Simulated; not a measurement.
**One atom changed in wurtzite SiC, supercell**

The script relaxes the atoms with and without Ge on a Si site and compares the neighbourhood of the site.

Calculated with an electronic-structure code; Kohn-Sham DFT, revPBE, PAW set soft_1, plane waves.

**1. The structure**

The cell holds 72 atoms: 36 Si and 36 C. Cell: a = 9.228 Å, b = 9.228 Å, c = 10.096 Å, α = 90.0°, β = 90.0°, γ = 120.0°. Wurtzite SiC (a = 3.076 A, c = 5.048 A), 3 x 3 x 2 conventional cells; every coordinate displaced by a Gaussian of 0.08 A.

**2. The script**

ASE makes the structure inside the script; the seeds are typed, so the same atoms come back each time. The cell is 7.9 Å or more across in its periodic directions, and the Γ point alone is taken as a first sampling. That is coarse for a crystal this narrow. A smearing of 0.025 eV is typed, for levels that come near the Fermi level; it changes nothing where a wide gap is open. The PAW files are read from a folder beside the script (unnamed code's set soft_1), and the density starts from superposed atoms. These files were made with PBE and serve the other functionals as an approximation. Relaxations have a force tolerance of 0.05 eV/Å and at most 120 steps, at fixed cell. The atoms of both cells are relaxed, so that the comparison isn't against displaced atoms; any strain of the cell stays.

File substitute.py:

```python
import time
import warnings
from pathlib import Path
import numpy as np
from ase.build import bulk
from ase.geometry import find_mic
import dft as az

warnings.simplefilter("ignore", az.DeckWarning)
u = bulk('SiC', 'wurtzite', a=3.076, c=5.048, u=0.375)
atoms = u.repeat([3, 3, 2])
atoms.rattle(0.08, seed=60200)
atoms.wrap()
print(atoms.get_chemical_formula(), "-", len(atoms), "atoms; cell", atoms.cell.cellpar().round(3))

def setup(atoms):
    return (
        az.Crystal.from_ase(atoms)
        .calculation()
        .functional("revpbe")
        .pseudopotentials("paw", paw={"folder": "./paw"}, xc_functional="pbe")
        .basis(420)
        .kpoints(1, 1, 1)
        .occupations("fermi_dirac", width=0.025)
    )

def relaxed(atoms):
    steps = []
    calc = setup(atoms).relax(force_tolerance=0.05, max_steps=120).forces()
    keep = lambda event: steps.append(event["data"]) if event["event"] == "relax_step" and event["data"].get("accepted", True) else None
    try:
        az.Session.from_yaml(calc.to_yaml()).plan(threads=4).execute(on_event=keep)
    except az.NonConvergedError as error:
        print("relaxation stopped at the step limit:", str(error).split(". ")[0])
    final = atoms.copy()
    final.set_cell(steps[-1].get("cell_ang", atoms.cell))
    final.positions = steps[-1]["positions_ang"]
    print(f"{len(steps)} steps, energy change {steps[-1]['lagrangian_ev'] - steps[0]['lagrangian_ev']:+.3f} eV, largest force component {steps[-1]['allowed_force_max_ev_ang']:.3f} eV/A", flush=True)
    return final

def gap_of(report):
    e = np.concatenate(report["eigenvalues_ev"]); f = np.concatenate(report["occupations"])
    f = f / f.max()  # a half-filled level counts on both sides, so the gap is then zero
    return e[f > 0.3].max(), e[f < 0.7].min()

site = 64
where = atoms.positions[site].copy()
changed = atoms.copy()
changed[site].symbol = "Ge"
valence = {'Si': 4, 'Ge': 14, 'C': 4}
results = {}
for name, cell in (("as built", atoms), ("Ge on site 64", changed)):
    start = time.time()
    final = relaxed(cell)
    final.set_constraint()
    out = setup(final).forces().band_table().populations(orbitals="intrinsic").run(threads=4)
    r = out.report
    rows = np.genfromtxt(Path(out.write_results(name.replace(" ", "_"))) / "populations.tsv", dtype=str, comments="#")
    q = np.array([valence[x] for x in final.symbols]) - np.bincount(rows[:, 0].astype(int), weights=rows[:, 4:].astype(float).sum(1))
    homo, lumo = gap_of(r)
    results[name] = r["free_energy_ev"]
    print(f"\n{name}: F = {r['free_energy_ev']:.4f} eV, gap {max(lumo - homo, 0):.3f} eV, moment {r['magnetization_mub']:.2f} muB, largest force {np.linalg.norm(r['forces_ev_ang'], axis=1).max():.3f} eV/A, {time.time() - start:.0f} s")
    centre = final.positions[site] if len(final) == len(atoms) else where
    where = centre
    d = np.linalg.norm(find_mic(final.positions - centre, final.cell)[0], axis=1)
    moved = np.linalg.norm(find_mic(final.positions - cell.positions, final.cell)[0], axis=1)
    print("  nearest the site: atom, distance (A), charge (e), move in the relaxation (A)")
    for a in np.argsort(d)[:9]:
        print(f"  {final.symbols[a]:2s}{a:4d} {d[a]:7.3f} {q[a]:+7.3f} {moved[a]:7.3f}")
    levels = np.sort(np.concatenate(r["eigenvalues_ev"])) - r["fermi_energy_ev"]
    middle = np.searchsorted(levels, 0)
    print("  levels about E_F (eV):", levels[max(middle - 6, 0) : middle + 6].round(2).tolist())
first, second = results.values()
print(f"\nF(changed) - F(as built) = {second - first:.3f} eV (no chemical potentials taken off)")
```

Started as:

```bash
$ python substitute.py
```

The program printed:

```text
C36Si36 - 72 atoms; cell [  9.228   9.228  10.096  90.     90.    120.   ]
4 steps, energy change -20.006 eV, largest force component 0.001 eV/A

as built: F = -32040.4109 eV, gap 2.306 eV, moment 0.00 muB, largest force 0.001 eV/A, 16 s
  nearest the site: atom, distance (A), charge (e), move in the relaxation (A)
  Si  64   0.000  +1.030   0.042
  C   57   1.880  -1.030   0.137
  C   33   1.880  -1.030   0.093
  C   65   1.880  -1.030   0.067
  C   71   1.906  -1.030   0.109
  Si  40   3.076  +1.030   0.073
  Si  32   3.076  +1.030   0.200
  Si  16   3.076  +1.030   0.164
  Si  56   3.076  +1.030   0.046
  levels about E_F (eV): [-1.87, -1.87, -1.87, -1.19, -1.15, -1.15, 1.15, 1.15, 2.21, 2.21, 2.21, 2.21]
6 steps, energy change -20.444 eV, largest force component 0.016 eV/A

Ge on site 64: F = -35699.9172 eV, gap 2.305 eV, moment 0.00 muB, largest force 0.016 eV/A, 22 s
  nearest the site: atom, distance (A), charge (e), move in the relaxation (A)
  Ge  64   0.000  +0.832   0.043
  C   57   1.950  -0.985   0.192
  C   33   1.950  -0.985   0.056
  C   65   1.950  -0.985   0.028
  C   71   1.975  -0.985   0.181
  Si  32   3.086  +1.033   0.201
  Si  16   3.086  +1.033   0.174
  Si  56   3.086  +1.033   0.053
  Si  48   3.086  +1.033   0.136
  levels about E_F (eV): [-1.89, -1.84, -1.84, -1.2, -1.15, -1.15, 1.15, 1.15, 2.11, 2.18, 2.18, 2.19]

F(changed) - F(as built) = -3659.506 eV (no chemical potentials taken off)
```

Wall time 39 s (4 threads of Arm Neoverse V2, shared host); peak memory 1 GiB; 2.3 min of CPU time.

**3. Outcome**

```yaml
distance_to_the_4_nearest_c: 1.887 → 1.956 Å on average
energy_difference_no_chemical_potentials: -3659.5 eV
charge_on_the_site_intrinsic_atomic_orbitals: +1.03 e (Si) → +0.83 e (Ge)
gap_on_the_mesh: 2.31 → 2.30 eV
```

What this shows: With Ge in place of Si the distance from the site to its first shell goes from 1.887 to 1.956 Å for the 4 C. The charges come from a minimal basis that differs from element to element, so they are compared loosely. The distance between filled and empty levels goes from 2.31 to 2.30 eV. The levels of the two cells aren't aligned or projected, so a change can't be laid to the new atom's own level or to a shifted band edge. Only the neutral cell was run, with its images one cell apart, and the energy difference becomes a formation energy only with chemical potentials. Unless the band edges fold onto the sampled k-points, the gap at this level is narrower than the printed one, by up to an eV in wide bands, and a small gap may close. Local and semilocal functionals put gaps too low. The k-sampling is coarse for a crystal this narrow and wasn't tested: gaps can be off by tenths of an eV or more and small forces by their own size; differences on the same mesh are the more reliable part, a hybrid's apart. Spin–orbit coupling is left out, and it can shift gaps where Ge states form a band edge. Notices that the program raised in these runs, those on memory apart (the script silences some of them): near symmetry operation missed by atoms and symmetry narrowed to a group.

[Logs are printed without paths, hosts, clocks, repeated set-up lines and the standing remarks that a program may print on its own settings, such as how far it seeks lower states.]

[Hosts, paths, dates, database ids (printed as entryN), source tags and the programs' standing remarks are cut or masked in the printed files.]

[Scripts of this kind were picked in part by their result: those with far moves, changed bonds, near-zero gaps or large misses at database cells are mostly left out.]
